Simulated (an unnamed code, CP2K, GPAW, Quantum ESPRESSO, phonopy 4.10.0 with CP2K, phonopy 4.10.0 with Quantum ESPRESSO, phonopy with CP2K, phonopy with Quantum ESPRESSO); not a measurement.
# NaBe3 (Pm-3m): frozen phonons in the unit cell

Is this structure of NaBe3 (Pm-3m) stable at the zone centre, and do the programs agree?

Program: Quantum ESPRESSO 7.5. Level of theory: DFT PBEsol, scalar-relativistic, plane waves, PseudoDojo norm-conserving pseudopotentials (first level). Results are calculated unless marked as measured.

Report form: the programs' logs are mostly left out.

The structure was built from a prototype and need not be the compound's stable phase.

## 1. Starting point

It takes space group Pm-3m (No. 221, cubic). Conventional cell: a = 3.883 Å, b = 3.883 Å, c = 3.883 Å, α = 90.00°, β = 90.00°, γ = 90.00°. Nearest to Na lie 12 Be at 2.75 Å. Nearest to Be lie 4 Na at 2.75 Å and 8 Be at 2.75 Å. Farther neighbours are not listed.

## 2. A probe with smearing

A cheap run with smearing and empty bands tells whether the crystal has a gap, which sets the smearing width and the k meshes later on.

This step: DFT PBEsol, scalar-relativistic, plane waves, PAW; PAW set soft_1 (unnamed code).

input.yaml

```yaml
crystal:
  lattice:
    - [3.88329475, 0.0, 0.0]
    - [0.0, 3.88329475, 0.0]
    - [0.0, 0.0, 3.88329475]
  atoms:
    - { symbol: Na, position: [0.0, 0.0, 0.0] }
    - { symbol: Be, position: [0.0, 0.5, 0.5] }
    - { symbol: Be, position: [0.5, 0.0, 0.5] }
    - { symbol: Be, position: [0.5, 0.5, 0.0] }
kpoints:
  mp_grid: { grid: [6, 6, 6] }
hamiltonian:
  xc: pbesol
  pseudopotentials: { kind: paw, paw: { folder: soft_1 }, xc_functional: pbe }
scf:
  occupations: { method: gaussian, width: 0.1 }
output:
  forces: true
  stress: true
  eigenvalues: true
```

Command:

```bash
> dft run input.yaml --threads 4 --pin off --max-ram 9216MiB --backend cpu --events-out ev --progress --plain --runs-dir out
```

It took 0.46 s on 4 threads of Arm Neoverse V1, shared host; peak memory 0.28 GiB.

Numbers from this step:

```
pressure          : -7.261 GPa
volume per atom   : 14.64 Å³
gap on the k-mesh : 0 eV
```

No gap opens on this mesh, so smearing is kept; the start stands at -7.3 GPa.

## 3. Relaxing the cell, Quantum ESPRESSO PBEsol

A level has its own equilibrium cell, which is sought here; levels that aren't relaxed below take the first one's cell. Plane waves with PseudoDojo NC potentials: the basis doesn't move with the atoms and converges with the cutoff.

This step: DFT PBEsol, scalar-relativistic, plane waves, PseudoDojo norm-conserving pseudopotentials (Quantum ESPRESSO 7.5).

relax.py

```python
import os
import numpy as np
from ase.io import read, write
from ase.calculators.espresso import Espresso, EspressoProfile
from ase.constraints import FixSymmetry
from ase.optimize import BFGS
from ase.filters import FrechetCellFilter

def calculator(label):
    return Espresso(profile=EspressoProfile(command='mpirun -n 4 pw.x -nk 4', pseudo_dir=os.path.abspath('pseudo')), directory=label,
                    pseudopotentials={'Na': 'Na.upf', 'Be': 'Be.upf'}, kpts=(12, 12, 12),
                    input_data=dict(ecutwfc=92.0, ecutrho=368.0, occupations='smearing', smearing='fd', degauss=0.00735, conv_thr=1e-10,
                                    mixing_beta=0.7, electron_maxstep=200, tprnfor=True, tstress=True, disk_io='none'))

atoms = read('POSCAR')
atoms.set_constraint(FixSymmetry(atoms, symprec=1e-3))
atoms.calc = calculator('relax')
opt = BFGS(FrechetCellFilter(atoms), trajectory='relax.traj')
if not opt.run(fmax=0.002, steps=80):
    raise RuntimeError('relaxation not converged')
print('cell', atoms.cell.cellpar().round(4), 'volume per atom', round(atoms.get_volume() / len(atoms), 4))
```

POSCAR

```
Na Be
 1.0000000000000000
     3.8832947500000001    0.0000000000000000    0.0000000000000000
     0.0000000000000000    3.8832947500000001    0.0000000000000000
     0.0000000000000000    0.0000000000000000    3.8832947500000001
 Na  Be 
   1   3
Direct
  0.0000000000000000  0.0000000000000000  0.0000000000000000
  0.0000000000000000  0.4999999999999999  0.4999999999999999
  0.4999999999999999  0.0000000000000000  0.4999999999999999
  0.4999999999999999  0.4999999999999999  0.0000000000000000
```

Command:

```bash
> python relax.py
```

Hardware: 4 MPI ranks.

The steps of the relaxation:

| step | energy less that of the first step (eV) | volume (Å³) |
| --- | --- | --- |
| 1 | 0.0000 | 58.56 |
| 2 | -0.0180 | 58.15 |
| 3 | -0.2216 | 50.05 |
| 4 | -0.2218 | 49.79 |
| 5 | -0.2218 | 49.82 |

| conventional cell, symmetrised | before | after | change |
| --- | --- | --- | --- |
| a (Å) | 3.883 | 3.680 | -5.2 % |
| b (Å) | 3.883 | 3.680 | -5.2 % |
| c (Å) | 3.883 | 3.680 | -5.2 % |
| volume (Å³/atom) | 14.64 | 12.45 | -14.9 % |

The relaxed structure:

```cif
data_structure
_symmetry_space_group_name_H-M 'P 1'
_symmetry_Int_Tables_number 1
_cell_length_a 3.6796
_cell_length_b 3.6796
_cell_length_c 3.6796
_cell_angle_alpha 90.000
_cell_angle_beta 90.000
_cell_angle_gamma 90.000
_cell_volume 49.82
loop_
_atom_site_label
_atom_site_type_symbol
_atom_site_fract_x
_atom_site_fract_y
_atom_site_fract_z
_atom_site_occupancy
Na1 Na 0.00000 0.00000 0.00000 1
Be2 Be 0.00000 0.50000 0.50000 1
Be3 Be 0.50000 0.00000 0.50000 1
Be4 Be 0.50000 0.50000 0.00000 1
```

Worked out from the results:

```
volume per atom : 12.45 Å³
```

The cutoff is raised for this step, since the stress converges more slowly than the forces and a low one would shrink the cell.

## 4. Displaced cells, Quantum ESPRESSO PBEsol (own cell)

At the zone centre all cells move alike, so single atoms of the unit cell are moved, by 0.02 Å along the few directions that symmetry leaves unlike.

forces.py

```python
import os
import numpy as np
from ase.io import read, write
from ase.calculators.espresso import Espresso, EspressoProfile
from glob import glob

def calculator(label):
    return Espresso(profile=EspressoProfile(command='mpirun -n 4 pw.x -nk 4', pseudo_dir=os.path.abspath('pseudo')), directory=label,
                    pseudopotentials={'Na': 'Na.upf', 'Be': 'Be.upf'}, kpts=(12, 12, 12),
                    input_data=dict(ecutwfc=76.0, ecutrho=304.0, occupations='smearing', smearing='fd', degauss=0.00735, conv_thr=1e-10,
                                    mixing_beta=0.7, electron_maxstep=200, tprnfor=True, tstress=False, disk_io='none'))

forces = []
for name in sorted(glob('POSCAR-*')):
    atoms = read(name, format='vasp')
    atoms.calc = calculator(name.replace('POSCAR', 'disp'))
    forces.append(atoms.get_forces())
    print(name, 'energy', round(atoms.get_potential_energy(), 6), 'eV  largest force', round(float(abs(forces[-1]).max()), 5), 'eV/A', flush=True)
np.save('forces.npy', np.array(forces))
```

POSCAR

```
Na Be
 1.0000000000000000
     3.6795987999999986    0.0000000000000000    0.0000000000000000
     0.0000000000000000    3.6795987999999986    0.0000000000000000
     0.0000000000000000    0.0000000000000000    3.6795987999999986
 Na  Be 
   1   3
Direct
  0.0000000000000000  0.0000000000000000  0.0000000000000000
  0.0000000000000000  0.5000000000000000  0.5000000000000000
  0.5000000000000000  0.0000000000000000  0.5000000000000000
  0.5000000000000000  0.5000000000000000  0.0000000000000000
```

displace.py

```python
import phonopy
from phonopy.interface.calculator import read_crystal_structure, write_supercells_with_displacements

cell, info = read_crystal_structure('POSCAR', interface_mode='vasp')
ph = phonopy.Phonopy(cell, supercell_matrix=[1, 1, 1], primitive_matrix='P')
ph.generate_displacements(distance=0.02)
write_supercells_with_displacements('vasp', ph.supercell, ph.supercells_with_displacements)
ph.save('phonopy_disp.yaml')
print(len(ph.supercells_with_displacements), 'displaced supercells of', len(ph.supercell), 'atoms')
```

Command:

```bash
> python displace.py
> python forces.py
```

The largest force components lie between 0.063 and 0.14 eV/Å.

## 5. Force constants by phonopy, Quantum ESPRESSO PBEsol (own cell)

Forces over shifts give the constants, symmetry fills in the rest, and the drift of the forces is removed so that the acoustic modes vanish at Γ.

phonons.py

```python
import numpy as np
import phonopy

ph = phonopy.load('phonopy_disp.yaml', produce_fc=False, is_nac=False)
f = np.load('forces.npy')
ph.forces = f - f.mean(axis=1, keepdims=True)
ph.produce_force_constants()
ph.symmetrize_force_constants()
ph.run_qpoints([[0, 0, 0]])
print('THz', np.round(ph.qpoints.frequencies[0], 3))
ph.set_irreps([0, 0, 0], degeneracy_tolerance=0.05)
ph.show_irreps()
```

Command:

```bash
> python phonons.py
```

Worked out from the results:

```
highest optical zone-centre mode (no LO-TO term) : 434.7 cm⁻¹
lowest optical zone-centre mode                  : -123.9 cm⁻¹
```

No LO-TO term; unit eigenvectors of the mass-weighted matrix. Modes at Γ, with each element's share of the kinetic energy (negative means imaginary):

```
mode  frequency (cm⁻¹)  symmetry  Na %  Be %
   1            -123.9       T1u     9    91
   2            -123.9       T1u     9    91
   3            -123.9       T1u     9    91
   4               0.0       T1u    46    54
   5               0.0       T1u    46    54
   6               0.0       T1u    46    54
   7             414.0       T2u     0   100
   8             414.0       T2u     0   100
   9             414.0       T2u     0   100
  10             434.7       T1u    45    55
  11             434.7       T1u    45    55
  12             434.7       T1u    45    55
```

Displacements in mode 1 (-123.9 cm⁻¹), the largest set to 1:
```
Na1  0.00 -0.21 -0.15
Be2  0.01 -0.24 -0.18
Be3  0.00  1.00 -0.18
Be4  0.00 -0.24  0.75
```

Displacements in mode 8 (414.0 cm⁻¹), the largest set to 1:
```
Na1  0.00  0.00  0.00
Be2  0.00  0.00 -1.00
Be3 -0.30  0.00  1.00
Be4  0.30  0.00  0.00
```

The lowest optical mode at Γ is imaginary, 124i cm⁻¹.

## 6. Forces on displaced atoms, GPAW LDA dzp

Atomic orbitals (dzp) on a grid make a smaller and less complete basis than plane waves.

This step: DFT LDA, scalar-relativistic, numerical atomic orbitals (dzp), GPAW PAW setups (GPAW 26.7.0).

forces.py

```python
import os
import numpy as np
from ase.io import read, write
from gpaw import GPAW, FermiDirac
from glob import glob
from ase.parallel import parprint, world

def calculator(label):
    return GPAW(mode='lcao', basis='dzp', h=0.14, xc='LDA', kpts={'size': (12, 12, 12), 'gamma': True},
                occupations=FermiDirac(0.1), convergence={'density': 1e-7}, maxiter=200, txt=label + '.txt')

forces = []
for name in sorted(glob('POSCAR-*')):
    atoms = read(name, format='vasp')
    atoms.calc = calculator(name.replace('POSCAR', 'disp'))
    forces.append(atoms.get_forces())
    parprint(name, 'energy', round(atoms.get_potential_energy(), 6), 'eV  largest force', round(float(abs(forces[-1]).max()), 5), 'eV/A', flush=True)
if world.rank == 0:
    np.save('forces.npy', np.array(forces))
```

POSCAR is that of step 4.

displace.py is that of step 4.

Command:

```bash
> python displace.py
> mpirun -n 4 gpaw python forces.py
```

The run was cut off at its time limit.

The time allotted to this level ran out, so this level gives no phonons.

## 7. Displaced cells, CP2K GFN1-xTB

Extended tight binding keeps a minimal basis and fitted matrix elements, to save cost against DFT; its parameters were fitted to molecules.

This step: GFN1-xTB tight binding, periodic (CP2K 2026.2).

forces.py

```python
import os
import numpy as np
from ase.io import read, write
from ase.calculators.cp2k import CP2K
from glob import glob

INP = '''&FORCE_EVAL
 &DFT
  &QS
   METHOD xTB
   EPS_DEFAULT 1E-12
   &XTB
    GFN_TYPE 1
    DO_EWALD T
    CHECK_ATOMIC_CHARGES F
   &END
  &END
  &POISSON
   &EWALD
    EWALD_TYPE SPME
    ALPHA 1.0
    GMAX 75
   &END
  &END
  &KPOINTS
   SCHEME MONKHORST-PACK 12 12 12
   GAMMA_CENTERED T
  &END
  &SCF
   EPS_SCF 1E-6
   SCF_GUESS ATOMIC
   ADDED_MOS 8
   &DIAGONALIZATION
   &END
   &MIXING
    METHOD BROYDEN_MIXING
    ALPHA 0.2
    NBUFFER 10
   &END
   &SMEAR
    METHOD FERMI_DIRAC
    ELECTRONIC_TEMPERATURE 1160
   &END
  &END
 &END
&END'''

def calculator(label):
    return CP2K(command='mpirun -n 4 cp2k.psmp -s', label=label, xc=None, basis_set=None, basis_set_file=None, potential_file=None,
                pseudo_potential=None, cutoff=None, max_scf=200, poisson_solver=None, stress_tensor=False, print_level='MEDIUM', inp=INP)

forces = []
for name in sorted(glob('POSCAR-*')):
    atoms = read(name, format='vasp')
    atoms.calc = calculator(name.replace('POSCAR', 'disp'))
    forces.append(atoms.get_forces())
    print(name, 'energy', round(atoms.get_potential_energy(), 6), 'eV  largest force', round(float(abs(forces[-1]).max()), 5), 'eV/A', flush=True)
    atoms.calc.close()
np.save('forces.npy', np.array(forces))
```

POSCAR is that of step 6.

Changes to displace.py since step 6:

```diff
@@ -5,3 +5,3 @@
 ph = phonopy.Phonopy(cell, supercell_matrix=[1, 1, 1], primitive_matrix='P')
-ph.generate_displacements(distance=0.02)
+ph.generate_displacements(distance=0.03)
 write_supercells_with_displacements('vasp', ph.supercell, ph.supercells_with_displacements)
```

Command:

```bash
> python displace.py
> python forces.py
```

Worked out from the results:

```
net force left over, by displaced cell : 0, 0 eV/Å
```

The largest force components lie between 0.043 and 0.072 eV/Å.

## 8. From forces to phonons, CP2K GFN1-xTB

phonons.py is that of step 5.

Command:

```bash
> python phonons.py
```

Worked out from the results:

```
highest optical zone-centre mode (no LO-TO term) : 287.1 cm⁻¹
lowest optical zone-centre mode                  : -251.3 cm⁻¹
```

No LO-TO term; unit eigenvectors of the mass-weighted matrix. Modes at Γ, with each element's share of the kinetic energy (negative means imaginary):

```
mode  frequency (cm⁻¹)  symmetry  Na %  Be %
   1            -251.3       T1u    11    89
   2            -251.3       T1u    11    89
   3            -251.3       T1u    11    89
   4               0.0       T1u    46    54
   5               0.0       T1u    46    54
   6               0.0       T1u    46    54
   7             280.4       T2u     0   100
   8             280.4       T2u     0   100
   9             280.4       T2u     0   100
  10             287.1       T1u    43    57
  11             287.1       T1u    43    57
  12             287.1       T1u    43    57
```

Displacements in mode 2 (-251.3 cm⁻¹), the largest set to 1:
```
Na1  0.00  0.17 -0.23
Be2  0.00  0.15 -0.21
Be3  0.00 -0.74 -0.21
Be4  0.00  0.15  1.00
```

Displacements in mode 11 (287.1 cm⁻¹), the largest set to 1:
```
Na1  0.00 -0.18  0.77
Be2  0.00  0.23 -1.00
Be3  0.00 -0.01 -1.00
Be4  0.00  0.23  0.04
```

The highest optical mode goes from 435 cm⁻¹ in the first level to 287 cm⁻¹ in the same cell, which was relaxed with PBEsol and not with GFN1-xTB.

## 9. Side by side: Quantum ESPRESSO PBEsol PseudoDojo 76 (own cell) and CP2K GFN1-xTB

Both runs label their modes, so like is set beside like.

Numbers from this step:

| Item | Value |
| --- | --- |
| root-mean-square difference | 136.4 cm⁻¹ |
| largest difference | 147.6 cm⁻¹ |

Optical modes, paired by symmetry label. Frequencies side by side, by row:

| q (reciprocal lattice) | mode | Quantum ESPRESSO PBEsol PseudoDojo 76 (own cell) (cm⁻¹) | CP2K GFN1-xTB (cm⁻¹) |
| --- | --- | --- | --- |
| 0 0 0 | 1 | -123.9 | -251.3 |
| 0 0 0 | 2 | -123.9 | -251.3 |
| 0 0 0 | 3 | -123.9 | -251.3 |
| 0 0 0 | 7 | 414 | 280.4 |
| 0 0 0 | 8 | 414 | 280.4 |
| 0 0 0 | 9 | 414 | 280.4 |
| 0 0 0 | 10 | 434.7 | 287.1 |
| 0 0 0 | 11 | 434.7 | 287.1 |
| 0 0 0 | 12 | 434.7 | 287.1 |

The largest difference on the solved modes is 147.6 cm⁻¹, 34 % of the first level's highest frequency, on a mode that goes from 435 to 287 cm⁻¹.

## 10. The ladder

Results are set side by side.

Optical modes at the zone centre, no LO-TO term. Levels:

```csv
level,volume (Å³/atom),highest (cm⁻¹),median (cm⁻¹),lowest optical (cm⁻¹),imaginary modes
Quantum ESPRESSO PBEsol PseudoDojo 76 (own cell),12.46,434.7,414,-123.9,3
CP2K GFN1-xTB,12.46,287.1,280.4,-251.3,3
```

The highest mode spans 287.1 to 434.7 cm⁻¹ over the rows.

## 11. Results

| Property | Result |
| --- | --- |
| space group after relaxation | Pm-3m |
| highest and lowest optical mode, Quantum ESPRESSO PBEsol PseudoDojo 76 (own cell) | 435 and -124 cm⁻¹ |
| highest and lowest optical mode, CP2K GFN1-xTB | 287 and -251 cm⁻¹ |
| highest optical zone-centre mode (no LO-TO term) (first level) | 434.7 cm⁻¹ |

With Quantum ESPRESSO PBEsol the optical modes of NaBe3 at the zone centre run from 124i to 435 cm⁻¹, so the structure is a saddle point at this level. In the first level's cell, CP2K GFN1-xTB misses Quantum ESPRESSO PBEsol PseudoDojo 76 by 31 % of its highest frequency (root mean square). Imaginary modes count as negative numbers here; near zero a small change of the force constants moves a frequency far, so these shares overstate differences in soft modes and another measure could rank the levels otherwise. No phonons were obtained from GPAW LDA dzp. Every level has imaginary modes at the zone centre, so this structure is a saddle point. Fitted and semiempirical models are trusted only near the systems that they were fitted to. These are harmonic frequencies at zero temperature: anharmonic shifts and linewidths and thermal expansion are left out. In a metal the frequencies hang on the k mesh and the smearing, most of all near Kohn anomalies. The runs are without spin polarisation, although the cell has an odd electron count or an open d or f shell, so a magnetic state was not tested. The unnamed code's run uses PAW files made for PBE under another functional. The structure is a hypothetical one, built on a prototype. The electrons are smeared by 0.0999611 eV in the forces, which acts like an electron temperature; in a metal or semimetal, modes can move by several per cent with it and with the k mesh.

[Host names and launcher messages were left out of these logs when they were recorded.]

[Logs are printed without paths, hosts, clocks, repeated set-up lines and the standing remarks that a program may print on its own settings, such as how far it seeks lower states.]

[Hosts, paths, dates, database ids (printed as entryN), source tags and the programs' standing remarks are cut or masked in the printed files.]
